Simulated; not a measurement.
# Aqueous N(CH3)4+ and triflate, 2.8 mol of salt per kg of water at 300 K (85 atoms): a short ab initio trajectory, part 2 of 2

How do the atoms of aqueous N(CH3)4+ and triflate, 2.8 mol of salt per kg of water at 300 K (85 atoms) move, and what local order do they keep?

Kohn-Sham DFT, RPBE+D4, PAW (set soft_2), plane waves.

The cell: 5 C, 1 N, 52 H, 23 O, 1 S and 3 F. The network of contacts between molecules at the start is that of the classical potential that made the cell. The density was typed from a rule of thumb and may lie off the real one at this temperature. Sampling is at Γ alone, for a cell whose shortest periodic width is 10 Å.

So far. Step 2 (Single point at the start): Neighbours are counted within 1.21 Å (H-O), 1.34 Å (H-C), 1.88 Å (O-S), 1.62 Å (C-F), 1.79 Å (C-N), 2.21 Å (C-S).

### 3. Dynamics at 300 K

A Nosé–Hoover thermostat steers the temperature while disturbing the dynamics little. The time step is 0.5 fs, short enough for the stretching of bonds to hydrogen.

File input.yaml:

```yaml
crystal:
  lattice:
    - [9.54848, 0.0, 0.0]
    - [0.0, 9.54848, 0.0]
    - [0.0, 0.0, 9.54848]
  atoms:
    [... the 85 atom lines of step 2 ...]
kpoints:
  mp_grid: { grid: [1, 1, 1] }
hamiltonian:
  xc: rpbe
  dispersion: d4
scf:
  occupations: { method: fixed }
output:
  forces: true
md:
  timestep: 0.5
  n_steps: 1090
  ensemble: nvt_nose_hoover
  temperature: 300
  initial_velocities: maxwell_boltzmann
  seed: 1793
```

Launch:

```bash
$ dft run input.yaml --threads 4 --pin off --max-ram 8192MiB --backend cpu --events-out ev --progress --plain --runs-dir out
```

Numbers of over 12 decimals in the logs are rounded to 6 here.

Output:

```text
Warning: md: disabling space-group detection — thermal motion breaks the input geometry's symmetry, so no spatial operation reduces the k-mesh or symmetrises the density; time reversal is kept, so that k and −k are solved as one point where they differ and the mesh holds both, and exact exchange and, on two spinor components, a DFT+U term hold to it where the run has them: [...]
Engine: dft, aarch64-unknown-linux-gnu
Pseudopotentials: kind: paw
Pseudopotential: C, paw, valence charge 4, recommended cutoff 420 eV (normal), C.paw
Pseudopotential: N, paw, valence charge 5, recommended cutoff 420 eV (normal), N.paw
Pseudopotential: H, paw, valence charge 1, recommended cutoff 420 eV (normal), H.paw
Pseudopotential: O, paw, valence charge 6, recommended cutoff 420 eV (normal), O.paw
Pseudopotential: S, paw, valence charge 6, recommended cutoff 420 eV (normal), S.paw
Pseudopotential: F, paw, valence charge 7, recommended cutoff 420 eV (normal), F.paw
[... 5 lines on functional and potentials left out ...]
Crystal: 85 atoms, lattice volume = 870.568 Å³
Basis set: ecut = 420 eV, 17071 PW (Γ), exchange–correlation on 128×128×128 points (8 copies of the dense FFT grid, shifted against one another)
Bands: 206, of which v1, the nominal top of the filled ones, is band 121 counted from 1 (120 counted from 0)
Symmetry: 1 space group operations
k-points: 1
[... 18 lines on functional and potentials left out ...]
Initial density: superposition of atomic densities (neutral atoms: chi_scale 0, normalization atom), corrected by the library's trained network
Initial wavefunctions: pseudopotential atomic-orbital guess
Functional: x = rpbe, c = pbe(β = 0.066725)
SCF iter   1: F=—  HF=-18919.492697 eV  |F-HF|=—  |Δ(HF+E_count)|=         —  Δρ=5.91e-3  dr2=3.22e-1  ethr=1.77e-3  ⟨swp⟩=5.0  Hψ=723  notcnv=0  defer=82
preconditioner: auto → Resta (q_TF=auto, 2.204 Å⁻¹)  ε∞=2.2  [insulator: Δε(μ)=4.700 eV  Ē_g=17.371 eV  n_scr=170 (ndim 8)  ℏωp=19.3 eV  f_vac=0.275  ε∞_Penn≈2.2]
SCF iter   2: F=—  HF=-18919.389862 eV  |F-HF|=—  |Δ(HF+E_count)|=   1.03e-1  Δρ=3.07e-3  dr2=6.51e-2  ethr=1.33e-4  ⟨swp⟩=3.0  Hψ=304  notcnv=0  defer=83
SCF iter   3: F=—  HF=-18919.369969 eV  |F-HF|=—  |Δ(HF+E_count)|=   1.99e-2  Δρ=1.41e-3  dr2=1.75e-2  ethr=2.69e-5  ⟨swp⟩=3.0  Hψ=250  notcnv=0  defer=31
automatic band count: iteration 3 solves 154 bands in place of 206: the levels show a gap, and the empty bands left out lie too high to hold charge; the band table lists the bands solved (type scf.n_extra_bands for more)
SCF iter   4: F=—  HF=-18919.365654 eV  |F-HF|=—  |Δ(HF+E_count)|=   4.32e-3  Δρ=3.76e-4  dr2=1.40e-3  ethr=7.24e-6  ⟨swp⟩=3.0  Hψ=251  notcnv=0  defer=31
[...]
md step    24: t =    12.00 fs  T =   325.8 K  F+E_penalty+E_count = -18919.64927567 eV  E_kin = 3.537666 eV  conserved = -18916.11131332 eV  (4 SCF iters, 3 dispersion substeps)
md step    29: t =    14.50 fs  T =   318.9 K  F+E_penalty+E_count = -18919.57264058 eV  E_kin = 3.463000 eV  conserved = -18916.10862003 eV  (4 SCF iters, 3 dispersion substeps)
md step    34: t =    17.00 fs  T =   336.9 K  F+E_penalty+E_count = -18919.77208180 eV  E_kin = 3.657492 eV  conserved = -18916.11247045 eV  (4 SCF iters, 3 dispersion substeps)
[...]
md step   734: t =   367.00 fs  T =   319.0 K  F+E_penalty+E_count = -18920.51595749 eV  E_kin = 3.463897 eV  conserved = -18916.10996625 eV  (4 SCF iters, 3 dispersion substeps)
md step   739: t =   369.50 fs  T =   328.8 K  F+E_penalty+E_count = -18920.62810762 eV  E_kin = 3.569705 eV  conserved = -18916.11386280 eV  (4 SCF iters, 3 dispersion substeps)
md step   744: t =   372.00 fs  T =   318.5 K  F+E_penalty+E_count = -18920.51743549 eV  E_kin = 3.458714 eV  conserved = -18916.11147307 eV  (4 SCF iters, 3 dispersion substeps)
md step   748: t =   374.00 fs  T =   334.4 K  F+E_penalty+E_count = -18920.69642976 eV  E_kin = 3.630675 eV  conserved = -18916.11594109 eV  (4 SCF iters, 3 dispersion substeps)
[...]
Step cancelled. What follows is not a result of the run: it is the report of the last solve that finished, which converged after 4 SCF iterations.
Free energy (F): -18920.696430 eV
Harris-Foulkes:  -18920.696430 eV  (|F-HF|=1.85e-8)
Internal energy: -18920.696430 eV  (E = F + TS)
E sigma→0 (E₀):  -18920.696430 eV
Fermi energy:    -1.795432 eV
--- Per-component energies (eV) ---
  E_band       = -2277.285605
  E_kinetic    = 6090.519272
  E_local      = -20107.156898  (includes V_loc(G=0)·N_el)
  E_nonlocal   = 1596.326957
  E_hartree    = 7390.581084
  E_xc         = -2807.183178
  E_vxc        = -3527.308005  (∫ρ·V_xc dr)
  E_paw        = -5549.178460  (= ΣΔE_a)
  E_vpaw       = -1110.822295  (= ΣTr[D̂ρ^β])
  E_aug_tail   = -0.002838  (compensation charges beyond the density's cutoff)
  E_ewald      = -5526.695659
  E_disp       = -7.228622  (pairwise vdW)
  E_core_change = -0.678088  (= ΣΔE_core)
  E_smearing   = -0.000000  (= −TS)
  E_closure    = 0.000000  (closes the sum)
  Σ components = -18920.696430   (vs F -18920.696430, Δ=0.00e0)
--- Forces (eV/Å), atoms counted from 1 ---
  atom   1  C      2.29306535     0.04762710     0.37470885
  atom   2  N     -2.37674043     0.58174004     0.39397933
  atom   3  C     -0.49803214     0.71563896     0.29860050
  atom   4  C      0.75773935    -0.03182505    -0.21619470
  atom   5  C      0.50748773     0.42750816    -2.14034865
  atom   6  H     -0.63541317    -0.31909490    -0.10489011
  atom   7  H     -0.06639727     0.30178431     0.03618447
  atom   8  H     -0.30988725     0.11908644    -0.91115050
[...]
atom  13  H      0.47952622    -0.94140252     0.52016644
  atom  14  H     -0.27500080     0.56177366    -1.16390302
[...]
atom  84  H      0.45111423     0.22754506    -0.76075454
  atom  85  H      0.21297341    -0.66836126    -0.09844554
  max |Σ_I F_I| component: 8.75e-5 eV/Å
End of that report.
Error: SIGTERM received: cancelled by the caller after 3 completed SCF iterations
```

Elapsed: 43 min, on 4 threads of Arm Neoverse V2, shared host; peak memory 0.85 GiB.

The walk was cut short by its limit. What follows describes the steps that were made.

The trajectory, sampled:

```
time (fs)  T (K)  potential (meV/atom)  conserved (meV/atom)
      0.0    300                   0.0                  0.00
     25.0    363                  -8.1                 -0.01
     50.0    369                 -10.1                 -0.03
     75.0    341                  -8.8                  0.00
     99.5    329                 -10.3                 -0.05
    124.5    294                  -8.1                  0.01
    149.5    292                  -9.4                 -0.05
    174.5    329                 -15.0                 -0.07
    199.5    270                  -8.1                 -0.04
    224.5    303                 -12.3                 -0.08
    249.5    280                  -9.3                 -0.03
    274.5    294                 -10.8                 -0.03
    299.0    299                 -11.4                 -0.07
    324.0    308                 -12.2                 -0.04
    349.0    321                 -13.7                 -0.04
    374.0    334                 -15.6                 -0.08
```

Mean square displacement from the first frame to the last: C 0.20 Å², N 0.038 Å², H 1.6 Å², O 1.4 Å², S 0.34 Å², F 0.54 Å².

Table of mean square displacement by time lag:

```
time lag (fs)   C (Å²)   F (Å²)  H (Å²)   N (Å²)   O (Å²)   S (Å²)
          0.5   1.6e-5   1.3e-5  1.7e-4   1.3e-5   1.7e-5   8.4e-6
          8.0  0.00332  0.00315  0.0279  0.00272  0.00401  0.00196
         16.0  0.00953   0.0107  0.0795  0.00700   0.0151  0.00665
         31.5   0.0209   0.0269   0.176   0.0116   0.0528   0.0204
         39.0   0.0278   0.0354   0.205   0.0144   0.0771   0.0301
         47.0   0.0347   0.0465   0.229   0.0179    0.107   0.0422
         54.5   0.0402   0.0595   0.252   0.0210    0.137   0.0549
         62.5   0.0464   0.0754   0.273   0.0227    0.170   0.0709
         78.0   0.0606    0.106   0.321   0.0287    0.238    0.106
         85.5   0.0684    0.121   0.347   0.0353    0.272    0.125
         93.5   0.0785    0.139   0.377   0.0410    0.308    0.145
        101.5   0.0901    0.160   0.410   0.0447    0.343    0.167
        109.0    0.101    0.180   0.439   0.0487    0.376    0.188
        124.5    0.120    0.221   0.496   0.0572    0.442    0.237
        132.5    0.129    0.242   0.526   0.0573    0.474    0.262
        140.0    0.136    0.262   0.551   0.0568    0.502    0.285
        148.0    0.143    0.287   0.583   0.0577    0.532    0.309
        155.5    0.151    0.312   0.611   0.0597    0.558    0.331
        171.0    0.166    0.356   0.670   0.0618    0.608    0.371
        179.0    0.173    0.378   0.696   0.0610    0.632    0.391
        187.0    0.181    0.403   0.719   0.0626    0.655    0.409
```

The drift taken off is the plain mean over atoms, not the centre of mass, so with hydrogen in the cell the heavy atoms' values at short lags are too large.

Over the second half of 374 fs the temperature averages 299 K, rising from about 279 to 317 K (means over the first and last quarter of that half). The conserved energy stays within 0.10 meV/atom. From first frame to last H has the largest mean square displacement, 1.6 Å² at the end; the farthest move is 3.09 Å. The run spans 0.37 ps, too short for its means to be equilibrium values.

### 4. Distances and neighbours late in the run

The g(r) is a mean over the second half; what follows it is taken at the last frame.

Bonds before and after, by the cutoffs listed below:

```
pair  bonds before  bonds after  mean before (Å)  mean after (Å)  spread before (Å)  spread after (Å)
 H-O            40           40            1.000           0.981              0.000             0.021
 H-C            12           12            1.100           1.095              0.020             0.022
 O-S             3            3            1.451           1.459              0.010             0.010
 C-F             3            3            1.363           1.326              0.025             0.014
 C-N             4            4            1.508           1.524              0.027             0.038
 C-S             1            1            1.802           1.844              0.000             0.000
```

Density 1.11 g/cm³, 10.24 Å³ an atom.

Mean of 14 frames. g(r), total and by pair (bins of 0.2 Å):

```
r (Å)  total   H-H   H-O    H-C   H-F    H-N   H-S
 0.90   3.23  0.00  9.75   0.00  0.00   0.00  0.00
 1.10   1.72  0.00  2.28  13.41  0.00   0.00  0.00
 1.30   0.15  0.00  0.00   0.00  0.00   0.00  0.00
 1.50   1.01  1.82  0.08   0.00  0.00   0.00  0.00
 1.70   0.55  0.86  0.70   0.00  0.00   0.00  0.00
 1.90   0.53  0.50  0.94   0.00  0.00   0.00  0.00
 2.10   0.67  0.64  0.49   0.00  0.00  16.35  0.00
 2.30   0.69  1.22  0.46   0.10  0.23   1.54  0.00
 2.50   0.97  1.43  0.51   1.18  0.35   0.00  0.29
 2.70   1.02  1.05  0.53   2.77  0.61   0.00  1.09
 2.90   0.89  0.82  0.86   0.80  1.08   0.00  0.63
 3.10   1.03  0.90  1.33   0.52  0.78   0.00  1.16
 3.30   1.11  0.85  1.42   1.52  1.06   0.04  0.56
 3.50   1.08  1.03  1.19   1.68  0.97   0.15  0.72
 3.70   1.10  1.27  1.02   0.98  0.84   0.41  1.12
 3.90   1.04  1.04  1.03   0.97  0.88   0.91  1.48
 4.10   1.01  1.10  0.92   0.89  0.76   1.41  1.32
 4.30   1.00  1.01  0.97   1.04  1.03   2.04  0.95
 4.50   0.99  0.93  0.96   0.94  1.32   1.74  1.38
 4.70   0.98  0.93  0.94   0.84  1.33   1.23  1.25
```

Bonds by pair of elements; cutoffs follow the first minimum of g(r), held within bounds set by covalent radii, and pairs that aren't listed don't count as bonded:

```
pair A-B  cutoff (Å)  bonds  mean length (Å)  spread (Å)  shortest (Å)  B about A  A about B
     H-O        1.21     40            0.981       0.021         0.942      0.769       1.74
     H-C        1.34     12             1.09       0.022          1.05      0.231        2.4
     O-S        1.93      3             1.46        0.01          1.45       0.13          3
     C-F        1.62      3             1.33       0.014          1.31        0.6          1
     C-N        1.79      4             1.52       0.038          1.47        0.8          4
     C-S        2.21      1             1.84           0          1.84        0.2          1
```

How many atoms have how many bonded neighbours:

```
element  mean   1   2  4
      C     4   0   0  5
      F     1   3   0  0
      H     1  52   0  0
      N     4   0   0  1
      O  1.87   3  20  0
      S     4   0   0  1
```

Bond angles, per cent of each kind in bins of 5°:

```
angle (°)  H-O-H  H-C-H  H-C-N
   95–100   15.0    0.0    8.3
  100–105   35.0    0.0   16.7
  105–110   30.0   16.7   66.7
  110–115   20.0   58.3    8.3
  115–120    0.0   25.0    0.0
```

Bond angles (no mean is given where the spread exceeds 20°):

```
angle  count  mean (°)  spread (°)
H-O-H     20       105         4.6
H-C-H     12       112         3.2
H-C-N     12       107         3.7
C-N-C      6       110         4.6
F-C-F      3       109         0.4
```

Hydrogen bonds between water molecules (O–O under 3.5 Å, H–O···O angle under 30°):

```
hydrogen bonds to other water  molecules
                            0          0
                            1          1
                            2          4
                            3          9
                            4          6
```

Bond length by coordination (bonds to H left out):

```
element  coordination  atoms  mean bond length (Å)
      O             1      3                  1.46
```

With the cutoffs above, all C atoms have 4, all F atoms have 1, all H atoms have 1 and all N atoms have 4 bonded neighbours. The H-O-H angle averages 105° with a spread of 5°. The 20 water molecules hold 3 hydrogen bonds each to other water on average, with a mean O–O distance of 2.93 Å.

### 5. What came out

```yaml
mean_temperature_second_half: 298.8 K
temperature_swing_second_half: 19.73 K
slope_of_the_conserved_energy_against_time_by_least_squares: -0.083 meV/atom/ps
wall_time_of_the_2_dft_runs: 43 min
```

What this shows: Over the second half of 374 fs the temperature averages 299 K, rising from about 279 to 317 K (means over the first and last quarter of that half). The conserved energy stays within 0.10 meV/atom. The run spans 0.37 ps, too short for its means to be equilibrium values. With the cutoffs above, all C atoms have 4, all F atoms have 1, all H atoms have 1 and all N atoms have 4 bonded neighbours. The 20 water molecules hold 3 hydrogen bonds each to other water on average, with a mean O–O distance of 2.93 Å.

What to keep in mind: The force components of 0.68 eV/Å r.m.s. hold both thermal displacement and the mismatch between the potential that made the cell and DFT, above all in bond lengths inside molecules. The network of contacts between molecules at the start is that of the classical potential that made the cell; DFT moved the atoms only locally, and no bond changed.

[Logs are printed without paths, hosts, clocks, repeated set-up lines and the standing remarks that a program may print on its own settings, such as how far it seeks lower states.]

[Hosts, paths, dates, database ids (printed as entryN), source tags and the programs' standing remarks are cut or masked in the printed files.]
